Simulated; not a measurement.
# InP monolayer: modes against biaxial strain in the plane of the sheet, part 3 of 3

Aim: how do the optical modes of InP monolayer shift and split under this strain?

DFT PBE, scalar-relativistic, plane waves, PAW; PAW set soft_1.

So far, highest optical mode at the zone centre (no LO-TO term) (cm⁻¹): step 4 (zone-centre response at rest) 333; step 6 (occupations Gaussian, smearing width 0.02 eV, strain 4 %) 287.

### 7. A member of the series: biaxial strain of -3 % in the plane of the sheet

The cell takes a biaxial strain of -3 % in the plane of the sheet. The cell is held, and the atoms relax in it.

Input file input.yaml:

```yaml
crystal:
  lattice:
    - [4.0958058667, 0.0, 0.0]
    - [-2.0479029333, 3.5470719295, 0.0]
    - [0.0, 0.0, 24.8]
  atoms:
    - { symbol: In, position: [0.3333333333, 0.6666666667, 0.4147046735] }
    - { symbol: P, position: [0.6666666667, 0.3333333333, 0.3917469394] }
  periodic: [true, true, false]
kpoints:
  mp_grid: { grid: [9, 9, 1] }
hamiltonian:
  xc: pbe
  pseudopotentials: { kind: paw, paw: { folder: soft_1 } }
scf:
  occupations: { method: gaussian, width: 0.02 }
output:
  forces: true
  stress: true
  eigenvalues: true
relax:
  adjacent_minimum: "off"
  f_tol: 0.001
  max_steps: 60
```

Started as:

```bash
dft run input.yaml --threads 4 --pin off --max-ram 16384MiB --backend cpu --events-out ev --progress --plain --runs-dir out
```

Numbers of over 12 decimals in the logs are rounded to 6 here.

The log of the run:

```text
[...]
Crystal: 2 atoms, lattice volume = 360.297 Å³
Basis set: ecut = 420 eV, 7007 PW (Γ), exchange–correlation on 60×60×360 points (8 copies of the dense FFT grid, shifted against one another)
Bands: 13, of which v1, the nominal top of the filled ones, is band 9 counted from 1 (8 counted from 0)
Symmetry: 6 space group operations
[...]
--- Relaxed structure (4 steps of the walk, 4 accepted, 0 SCFs on fresh bases) ---
  F+E_penalty+E_count = -6353.14655714 eV   max|allowed force component| = 1.149e-4 eV/Å
  cell:  # Å, volume = 360.2973 Å³
    - [4.095806, -2.8867592060782274e-11, 0.0]
    - [-2.047903, 3.547072, 0.0]
    - [0.0, 0.0, 24.8]
  atoms:
    - { symbol: In, position: [0.333333, 0.666667, 0.415586] }
    - { symbol: P, position: [0.666667, 0.333333, 0.390865] }
[key lines of the parts left out:]
SCF converged after 5 iterations
Free energy (F): -6353.146557 eV
Fermi energy:    -4.225913 eV
P = ½ c Tr σ = 2.1210 N/m
```

It took 6.4 s on 4 threads of Arm Neoverse V2, shared host; peak memory 0.57 GiB; 23 s of CPU time.

Step by step:

```tsv
step	energy less that of the first step (eV)	largest force component (eV/Å)
1	0.0000	0.0908
2	-0.0017	0.0381
3	-0.0020	0.0028
4	-0.0020	0.0001
```

Forces are held to the 6 operations that the run works with; a distortion that breaks them can't arise in this run.

The atoms that moved most (Å):

```tsv
atom	dx	dy	dz	length
In1	0.000	0.000	0.022	0.022
P2	0.000	0.000	-0.022	0.022
```

The relaxed structure:

```xyz
2
Lattice="4.0958 0.0000 0.0000 -2.0479 3.5471 0.0000 0.0000 0.0000 24.8000" Properties=species:S:1:pos:R:3
In    0.0000    2.3647   10.3065
P     2.0479    1.1824    9.6935
```

Numbers from this step:

```yaml
gap_on_the_k_mesh: 1.602 eV
area_per_atom: 7.264 Å²
```

The largest force component left is 0.12 meV/Å.

### 8. Zone-centre modes of the member: biaxial strain of -3 % in the plane of the sheet

The zone-centre modes follow for biaxial strain of -3 % in the plane of the sheet.

input.yaml, the sections that differ from step 7:

```yaml
crystal:
  lattice:
    - [4.0958058667, 0.0, 0.0]
    - [-2.0479029333, 3.5470719295, 0.0]
    - [0.0, 0.0, 24.8]
  atoms:
    - { symbol: In, position: [0.3333333333, 0.6666666667, 0.4155862216] }
    - { symbol: P, position: [0.6666666667, 0.3333333333, 0.3908653913] }
  periodic: [true, true, false]
scf:
  occupations: { method: fixed }
output:
  eigenvalues: true
phonons:
  method: dfpt
# kpoints, hamiltonian: as in step 7
# relax: removed
```

The log of the run:

```text
[...]
Crystal: 2 atoms, lattice volume = 360.297 Å³
Basis set: ecut = 420 eV, 7007 PW (Γ), exchange–correlation on 60×60×360 points (8 copies of the dense FFT grid, shifted against one another)
Bands: 13, of which v1, the nominal top of the filled ones, is band 9 counted from 1 (8 counted from 0)
Symmetry: 6 space group operations
k-points: 25 of 81 (irreducible under 2 space group operations, time reversal used)
[...]
k-point 2: bands = [... 5 lower, -14.8748, -7.9661, -6.4706, -5.7172, -2.4617, -1.4242 (-1.4242°), -0.0722, 0.4488]
  k-point 24: bands = [... 5 lower, -14.1134, -9.5253, -7.1529, -5.7715, -2.6092, -0.0974 (-0.0975°), 0.2103, 1.0357]
  ° read free of the cell's end (the report's vacuum.weakly_bound_levels)
[...]
ASR residual: 1.230e-4 → 0.000e0 eV/Å²; symmetrization residual: 6.547e-6 eV/Å²
  ASR residual per site (eV/Å²): 4.31e-5 1.23e-4
  Γ frequencies (cm⁻¹): 0.00 0.00 0.00 158.17 358.62 358.62
[...]
[key lines of the parts left out:]
SCF converged after 11 iterations
Free energy (F): -6353.146557 eV
Fermi energy:    -5.026842 eV
```

It took 14 s on 4 threads; peak memory 0.94 GiB.

Numbers from this step:

| Property | Result |
| --- | --- |
| sum-rule residual before enforcement | 1.23e-4 eV/Å² |
| highest optical mode at the zone centre (no LO-TO term) | 358.6 cm⁻¹ |
| lowest optical zone-centre mode | 158.2 cm⁻¹ |

Without the LO-TO term. Patterns of degenerate modes are one choice out of their space. The modes at Γ (shares of kinetic energy by element, %):

```tsv
mode	frequency (cm⁻¹)	symmetry	In %	P %
1	0.0	acoustic	79	21
2	0.0	acoustic	79	21
3	0.0	acoustic	79	21
4	158.2	A1	21	79
5	358.6	E	21	79
6	358.6	E	21	79
```

The lowest optical mode is real, 158 cm⁻¹, and the highest lies at 358.6 cm⁻¹.

For the highest optical mode at the zone centre (no LO-TO term), step 4 gave 333 cm⁻¹; this run, with strain -3 %, gives 359 cm⁻¹ (+8 %).

### 9. The series together

The members are set side by side, also those not shown above.

Energies are extrapolated to zero smearing, and E0 is that at rest; members with a gap under 0.05 eV are left out; the cell is clamped and the atoms are relaxed. State of the crystal along the series:

```tsv
strain (%)	E - E0 (meV/atom)	gap on mesh (eV)
-3	29.41	1.602
-2	12.96	1.504
-1	3.208	1.276
0	0	1.036
1	3.12	0.8031
2	12.27	0.5834
3	27.07	0.3777
4	47.09	0.1905
```

Optical modes are counted from below at rest and tracked from member to member by their patterns, and modes that stay within 0.3 cm⁻¹ of each other stand once; labels, where given, are those at rest; members with a gap under 0.05 eV are left out; the cell is clamped and the atoms are relaxed. Optical modes along the series:

```tsv
strain (%)	optical mode 1 A1 (cm⁻¹)	optical mode 2 E (cm⁻¹)
-3	158.2	358.6
-2	147.9	351.4
-1	138.4	343
0	129.9	333.5
1	122.5	322.9
2	116.8	311.4
3	112.3	299.3
4	109.5	286.7
```

Value and slope at zero strain of a cubic (a lower polynomial where under five rows exist) through the rows within 2 % of rest. Slopes at rest:

```tsv
mode	frequency (cm⁻¹)	shift per percent of strain (cm⁻¹)
optical mode 1 A1	129.8	-7.98
optical mode 2 E	333.5	-10.08
```

### 10. Results

```
members                                                          : 8
highest optical mode at the zone centre (no LO-TO term), at rest : 333.5 cm⁻¹
optical mode 1 A1, shift per percent                             : -7.98 cm⁻¹
optical mode 2 E, shift per percent                              : -10.08 cm⁻¹
```

The fastest shift in the table of slopes is -10.1 cm⁻¹ for each percent (optical mode 2 E). At strain (%) 5 the gap on the mesh is under 0.05 eV, where mesh and smearing no longer suit, so this member is left out. These are harmonic frequencies at zero temperature: anharmonic shifts, linewidths and thermal expansion are left out. The starting cell was built on a prototype and not taken from a measurement. Only the zone centre was solved, so an instability at another wavevector cannot show here. In a sheet the LO-TO splitting vanishes at the zone centre, so no such term is missing here.

[Logs are printed without paths, hosts, clocks, repeated set-up lines and the standing remarks that a program may print on its own settings, such as how far it seeks lower states.]

[Hosts, paths, dates, database ids (printed as entryN), source tags and the programs' standing remarks are cut or masked in the printed files.]
